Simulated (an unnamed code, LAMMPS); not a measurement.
# Na+ TFSI- in fluoroethylene carbonate at 400 K (228 atoms): a short ab initio trajectory, part 3 of 3

Wanted: a short trajectory of Na+ TFSI- in fluoroethylene carbonate at 400 K (228 atoms) with its pair distributions.

unnamed code; Kohn-Sham DFT, PBE+D3(BJ), PAW (set soft_2), plane waves.

The cell: 3 N, 6 S, 66 O, 60 C, 36 F, 54 H and 3 Na. The network of contacts between molecules at the start is that of the classical potential that made the cell. The density was typed from a rule of thumb and may lie off the real one at this temperature. Sampling is at Γ alone, for a cell whose shortest periodic width is 14 Å.

So far. Step 4 (Dynamics started at 400 K): Over the second half of 24 fs the temperature averages 463 K, falling from about 503 to 456 K (means over the first and last quarter of that half). From first frame to last H has the largest mean square displacement, 0.067 Å² at the end; the farthest move is 0.50 Å. The mean temperature of 463 K lies well off the 400 K of the input, so the thermostat hasn't yet brought the run to equilibrium. The run spans 0.02 ps, too short for its means to be equilibrium values.

## Step 6: Single point at the last frame

The last frame is solved once more, with the analyses that the dynamics left out.

File input.yaml:

```yaml
crystal:
  lattice:
    - [14.35526, 0.0, 0.0]
    - [0.0, 14.35526, 0.0]
    - [0.0, 0.0, 14.35526]
  atoms:
    - { symbol: "N", position: [0.86041, 0.66284, 0.16541] }
    - { symbol: S, position: [0.802, 0.58338, 0.11384] }
    - { symbol: O, position: [0.851, 0.49329, 0.12414] }
    - { symbol: O, position: [0.70035, 0.59833, 0.12163] }
    - { symbol: C, position: [0.82838, 0.6132, 0.98845] }
    - { symbol: F, position: [0.80084, 0.54153, 0.93849] }
    - { symbol: F, position: [0.79338, 0.69097, 0.95406] }
    - { symbol: F, position: [0.92375, 0.62401, 0.98588] }
    - { symbol: S, position: [0.81252, 0.76606, 0.16248] }
    - { symbol: O, position: [0.83442, 0.82018, 0.07678] }
    - { symbol: O, position: [0.72134, 0.76346, 0.21104] }
    - { symbol: C, position: [0.88254, 0.82429, 0.24787] }
    - { symbol: F, position: [0.84009, 0.90657, 0.26175] }
    - { symbol: F, position: [0.87911, 0.77865, 0.33003] }
    - { symbol: F, position: [0.97016, 0.83461, 0.22238] }
    - { symbol: "N", position: [0.85075, 0.87388, 0.88966] }
    - { symbol: S, position: [0.768, 0.8948, 0.81662] }
    - { symbol: O, position: [0.67717, 0.86667, 0.85549] }
    - { symbol: O, position: [0.77301, 0.98508, 0.77158] }
    - { symbol: C, position: [0.78669, 0.81472, 0.7202] }
    - { symbol: F, position: [0.8203, 0.84942, 0.64063] }
    - { symbol: F, position: [0.84499, 0.74863, 0.75592] }
    - { symbol: F, position: [0.69714, 0.7823, 0.69454] }
    - { symbol: S, position: [0.95241, 0.90691, 0.86754] }
    - { symbol: O, position: [0.01598, 0.84903, 0.92169] }
    - { symbol: O, position: [0.97028, 0.92677, 0.76926] }
    - { symbol: C, position: [0.95253, 0.02792, 0.91827] }
    - { symbol: F, position: [0.02896, 0.07266, 0.88782] }
    - { symbol: F, position: [0.87389, 0.08051, 0.89236] }
    - { symbol: F, position: [0.95695, 0.02388, 0.01082] }
    - { symbol: "N", position: [0.37538, 0.60388, 0.0029] }
    - { symbol: S, position: [0.43382, 0.51648, 0.04124] }
    [... 190 atom lines left out ...]
    - { symbol: H, position: [0.56951, 0.26289, 0.20675] }
    - { symbol: H, position: [0.60801, 0.43198, 0.17058] }
    - { symbol: H, position: [0.71962, 0.40635, 0.21548] }
    - { symbol: Na, position: [0.61145, 0.01036, 0.76432] }
    - { symbol: Na, position: [0.14121, 0.89748, 0.80993] }
    - { symbol: Na, position: [0.58436, 0.68818, 0.15576] }
kpoints:
  mp_grid: { grid: [1, 1, 1] }
hamiltonian:
  xc: pbe
  dispersion: d3bj
scf:
  occupations: { method: fermi_dirac, width: 0.025 }
output:
  forces: true
  stress: true
  populations: true
  dos:
    method: { smearing: { sigma: 0.15 } }
    de: 0.1
    projected: { site_lists: { C: [C], F: [F], H: [H], "N": ["N"], Na: [Na] } }
  eigenvalues: true
  write_density: true
  write_potential: true
  volumetric_format: npy
  elf: true
```

On the command line:

```
dft run input.yaml --threads 4 --pin off --max-ram 8192MiB --backend cpu --events-out ev --progress --plain --runs-dir out
```

Numbers of over 12 decimals in the logs are rounded to 6 here.

The program printed:

```text
[...]
Crystal: 228 atoms, lattice volume = 2958.239 Å³
Basis set: ecut = 420 eV, 57747 PW (Γ), exchange–correlation on 192×192×192 points (8 copies of the dense FFT grid, shifted against one another)
Bands: 738, of which v1, the nominal top of the filled ones, is band 510 counted from 1 (509 counted from 0)
Symmetry: 1 space group operations
[...]
k-points: 1
[...]
SCF iter   1: F=—  HF=-93431.006172 eV  |F-HF|=—  |Δ(HF+E_count)|=         —  Δρ=6.46e-3  dr2=1.29e0  ethr=1.77e-3  ⟨swp⟩=6.0  Hψ=3147  notcnv=0  defer=190
[...]
SCF iter  11: F=-93430.620748 eV  HF=-93430.620748 eV  |F-HF|=1.19e-8  |Δ(HF+E_count)|=   1.01e-7  Δρ=1.20e-6  dr2=4.59e-8  ethr=9.80e-12  ⟨swp⟩=18.0  Hψ=6656  notcnv=0
SCF 1 converged in 11 iterations: F = -93430.620748 eV  dr2 = 4.59e-8
[...]
WARN: The input density's exchange-correlation potential varies sharply where the density is thin. Do not read a vacuum level from v_tot or v_xc, or from such a field of the output density. On a cell that repeats whose density bears no net charge and no dipole along the vacuum's axis use v_es (v_loc + v_h of the components); [...]
SCF converged after 11 iterations
Free energy (F): -93430.620748 eV
[...]
Internal energy: -93430.620748 eV  (E = F + TS)
E sigma→0 (E₀):  -93430.620748 eV
Fermi energy:    2.238613 eV
[...]
--- Forces (eV/Å), atoms counted from 1 ---
  atom   1  N     -0.52404069     0.29839776    -0.23315083
  atom   2  S      0.83431421     1.02653304    -0.28003404
  atom   3  O     -1.51933042     0.97195747     0.08695622
  atom   4  O      1.29189994    -1.55149830    -0.15010354
  atom   5  C      1.49860623     0.35964579     1.15472115
  atom   6  F     -0.17855348    -0.84560650    -1.19522781
  atom   7  F     -0.77456078     0.05782500    -0.11686347
  atom   8  F     -0.54729668    -0.50485183    -0.45253869
  atom   9  S      0.04606868    -0.57896326    -1.02686188
  atom  10  O     -1.16584461    -0.90907136     1.87943702
  atom  11  O      0.29970745     0.80686006    -1.02416241
  atom  12  C     -0.36054468    -0.33063186     1.29012342
  atom  13  F      0.27426616     0.66282444    -0.31115489
  atom  14  F      0.27892199    -0.15976984     0.05773121
[...]
atom 227  Na     0.54386229     0.13628159    -0.05647509
  atom 228  Na    -0.13078728    -0.07450884     0.07719748
  max |Σ_I F_I| component: 1.51e-4 eV/Å
--- Stress (GPa, compression-positive) ---
       -0.865235       0.175982       0.479934
        0.175982      -0.814970       0.806695
        0.479933       0.806695      -0.160532
  P = ⅓ Tr σ = -0.6136 GPa (-6.136 kbar)
--- Band table (eV) ---
[...]
--- Löwdin populations: 228 sites ---
  site symbol       q [e]
     0      N      5.8643
     1      S      3.8769
     2      O      6.7104
[...]
227     Na      8.2275
  spilling = 0.012958 (of n_electrons = 1020.000000)
```

It took 2 min on 4 threads of Arm Neoverse V2, shared host; peak memory 5 GiB; 7.7 min of CPU time.

The program notes that the exchange-correlation potential is rough where the density is thin.

The run gave:

| Property | Result |
| --- | --- |
| free energy | -93430.6207 eV |
| free energy per atom | -409.7834 eV/atom |
| SCF cycles | 11 |
| pressure | -0.6136 GPa |
| r.m.s. force component | 1.026 eV/Å |
| longest force | 5.644 eV/Å |
| Fermi energy | 2.239 eV |
| gap (highest filled to lowest empty level) | 3.67 eV |
| spilling of the projection | 0.01296 |

Length of the force by element:

```csv
element,coordination,atoms,mean length of the force (eV/Å),spread,least,most
C,all,60,2.19,1.15,0.337,5.64
F,all,36,1.08,0.519,0.248,2.21
H,all,54,1.01,0.402,0.257,2.01
N,all,3,1.34,0.495,0.646,1.75
Na,all,3,0.517,0.268,0.169,0.820
O,all,66,1.61,0.812,0.220,5.16
S,all,6,1.67,0.565,1.18,2.83
```

Löwdin charges by element (they lack the spilled electrons, 0.058 e an atom on average):

```csv
element,coordination,atoms,mean charge (e),spread,least,most
C,all,60,0.371,0.326,-0.104,0.749
F,all,36,-0.248,0.0457,-0.381,-0.186
H,all,54,0.237,0.0146,0.206,0.273
N,all,3,-0.858,0.0199,-0.879,-0.832
Na,all,3,0.769,0.0024,0.767,0.772
O,all,66,-0.385,0.169,-0.767,-0.231
S,all,6,2.12,0.0325,2.07,2.16
```

Density of states as counts of states in windows of 1 eV (from the Fermi level), total and the larger projections:

```csv
from (eV),to (eV),total,C p,F p,H s
-14,-13,33.8,6.8,3.6,3.0
-13,-12,18.0,3.8,3.1,0.8
-12,-11,46.6,11.9,10.9,0.5
-11,-10,58.1,17.6,20.1,3.0
-10,-9,50.6,15.8,8.3,4.3
-9,-8,68.5,18.8,11.1,6.6
-8,-7,107.8,19.5,36.1,4.6
-7,-6,82.9,11.7,40.2,4.5
-6,-5,89.3,7.6,36.5,2.6
-5,-4,92.4,9.5,15.3,3.0
-4,-3,79.3,4.6,3.3,2.8
-3,-2,9.8,0.5,0.6,0.1
-2,-1,3.8,0.1,0.1,0.0
-1,1,0.0,0.0,0.0,0.0
1,2,2.9,1.5,0.1,0.1
2,3,34.7,15.9,0.9,1.3
3,4,51.8,16.4,1.7,4.5
4,5,62.4,18.5,3.3,6.8
```

Between -26 and -14 eV lie 201 more states.

The stored curve holds about 941 of the 1020 electrons; the rest, give or take the few that broadening carries across the Fermi level, lie in deeper levels below its range.

Not all projections were asked for or kept, so they needn't add up to the total.

The levels nearest the highest filled one (over half full), pooled over k-points and spins:

```csv
level less the highest filled one (eV),occupation
-1.12,2
-1.00,2
-0.913,2
-0.694,2
-0.042,2
0,2
3.67,0
3.89,0
3.90,0
3.95,0
4.18,0
4.27,0
```

ELF in the ac plane at fractional y = 0.020, with atoms of C and F and H and O and Na within 0.2 Å of it. It is the smooth field of the valence electrons, not physical close to the nuclei.

Ten even steps from '0' (0.00 × 1e-1) to '9' (9.89 × 1e-1), each cell a mean:
```
410000134320003545788532000001100000003676
434310023320039998554210000012100002324424
456520000000039996234553100000000003434544
134310000000002420147874000000023310111111
000000245431000000134420255410588874000000
100004788763000000000001554620688886100122
000026886774100000000000233300367764000000
000013566665300000000024443100012210000010
200000024665200233100147888630000000015887
234530157774113787400014565420000000016874
576783068766336778610234443200000000001222
575773013344234567301676774100000000000001
256455200048874000001576653000011000243100
254256520048872014543445531000243100244200
123345531003410048877523641001455200011100
000123320000000047886247730002443210000000
000000000014420002452002210000100000000000
002444200179996100000000000000000110001341
016877630279998300000000000000012320027994
026876730135542000000000000000011100039993
003565310023320004884000000000000000001210
100000000267763018998311111000000000001122
630000001135652027996443211000000000036777
851000121000100003662253100000000000037857
```
Columns run along a (14.4 Å), rows up along c (14.4 Å). Atoms in or near the plane, at fractional coordinates: C at (0.95, 0.92), F at (0.96, 0.01), F at (0.11, 0.19), H at (0.28, 0.23), C at (0.54, 0.40), C at (0.48, 0.02), O at (0.05, 0.53), C at (0.07, 0.44), C at (0.29, 0.51), Na at (0.61, 0.76).

Electrostatic potential energy in the ac plane at fractional y = 0.020, with atoms of C and F and H and O and Na within 0.2 Å of it. With pseudopotentials it is smooth inside the atoms' cores, unlike the true potential.

Ten even steps from '0' (-40 eV) to '9' (7 eV), each cell a mean:
```
799999999999999988766689999999999999998302
588999999999998777567899999999999999985000
668999999999999888887789999999999999987323
899999999999999999997579988999999999998888
999999999999999999999998733589986689999999
999999964699999999999998400178974489999999
999999710179999999999998755789998999999999
999999963247899999999999989999999999999999
999999985016899999999999778999999999999888
887899984127888657999998778999999999999988
721279996344235103999986568999999999999998
720069999860004668999841158999999999999998
861026899986458999999841279999999999999999
861016899998889999877400388999999999999999
987678999999999997313300289999999999999999
999999999999999998546766799999999999999999
999999999999999999999999999999999999999999
999998999997689999999999999999999999999999
999621589985379999999999999999999999999889
999400388988899999999999999999999999999899
999988999999999999999999999999999999999999
999999999998899998558899999999999999999999
899999999999999998631268999999999999999645
599999999999999999710038999999999999998000
```
Columns run along a (14.4 Å; values clipped at the 3rd and 97th percentile), rows up along c (14.4 Å). Atoms in or near the plane, at fractional coordinates: C at (0.95, 0.92), F at (0.96, 0.01), F at (0.11, 0.19), H at (0.28, 0.23), C at (0.54, 0.40), C at (0.48, 0.02), O at (0.05, 0.53), C at (0.07, 0.44), C at (0.29, 0.51), Na at (0.61, 0.76).

Mean Löwdin charges: C +0.37, F -0.25, H +0.24, N -0.86, Na +0.77, O -0.38 e (they miss 1.3 % of the electrons, so they add up to more than the cell's charge).

A closer look about F29, picked at random: 15 atoms, nearest first, numbered in the order of the input, with positions taken from that point.

```csv
atom,x,y,z,distance (Å),Löwdin charge (e),Fx,Fy,Fz (eV/Å)
F29,0.00,0.00,0.00,0.00,-0.23,1.72,-1.20,0.69
C27,1.13,-0.75,0.37,1.41,0.66,-0.27,0.84,0.03
H205,-0.32,1.50,-1.62,2.23,0.23,0.90,-0.10,-1.64
F28,2.23,-0.11,-0.07,2.23,-0.20,-0.16,0.05,-0.18
F30,1.19,-0.81,1.70,2.23,-0.19,-0.31,0.06,0.17
O19,-1.45,-1.37,-1.73,2.64,-0.75,-0.32,0.49,-0.50
S24,1.13,-2.49,-0.36,2.76,2.15,-1.27,0.27,0.81
O131,-2.71,0.53,0.12,2.76,-0.38,0.46,0.53,0.45
C130,-2.37,1.61,0.55,2.92,0.71,-1.45,-1.23,-0.88
H204,1.06,0.74,-2.65,2.95,0.21,0.04,0.92,0.34
N16,-0.33,-2.97,-0.04,2.99,-0.83,-1.50,-0.10,-0.64
C198,0.38,1.63,-2.53,3.03,-0.05,-0.89,0.68,1.50
O132,-1.74,1.79,1.76,3.05,-0.25,0.43,-0.72,-0.36
O26,1.38,-2.21,-1.77,3.15,-0.77,0.90,-0.35,-0.22
S17,-1.52,-2.67,-1.09,3.26,2.16,-0.38,0.40,1.81
```

## Step 7: Outcome

| Item | Value |
| --- | --- |
| mean temperature, second half | 463.1 K |
| temperature swing, second half | 26.97 K |
| free energy per atom | -409.7834 eV/atom |
| pressure | -0.6136 GPa |
| r.m.s. force component | 1.026 eV/Å |
| gap (highest filled to lowest empty level) | 3.67 eV |
| wall time of the 3 DFT runs | 36 min |

**Reading.** Over the second half of 24 fs the temperature averages 463 K, falling from about 503 to 456 K (means over the first and last quarter of that half). The mean temperature of 463 K lies well off the 400 K of the input, so the thermostat hasn't yet brought the run to equilibrium. The run spans 0.02 ps, too short for its means to be equilibrium values. The highest filled and lowest empty levels differ by 3.67 eV (at Γ alone); a semilocal functional tends to put such gaps too low. In a disordered cell it changes from sample to sample and from frame to frame.

Caveats: The pressure of a single frame lacks the kinetic term, about 0.49 GPa here.

[Logs are printed without paths, hosts, clocks, repeated set-up lines and the standing remarks that a program may print on its own settings, such as how far it seeks lower states.]

[Hosts, paths, dates, database ids (printed as entryN), source tags and the programs' standing remarks are cut or masked in the printed files.]
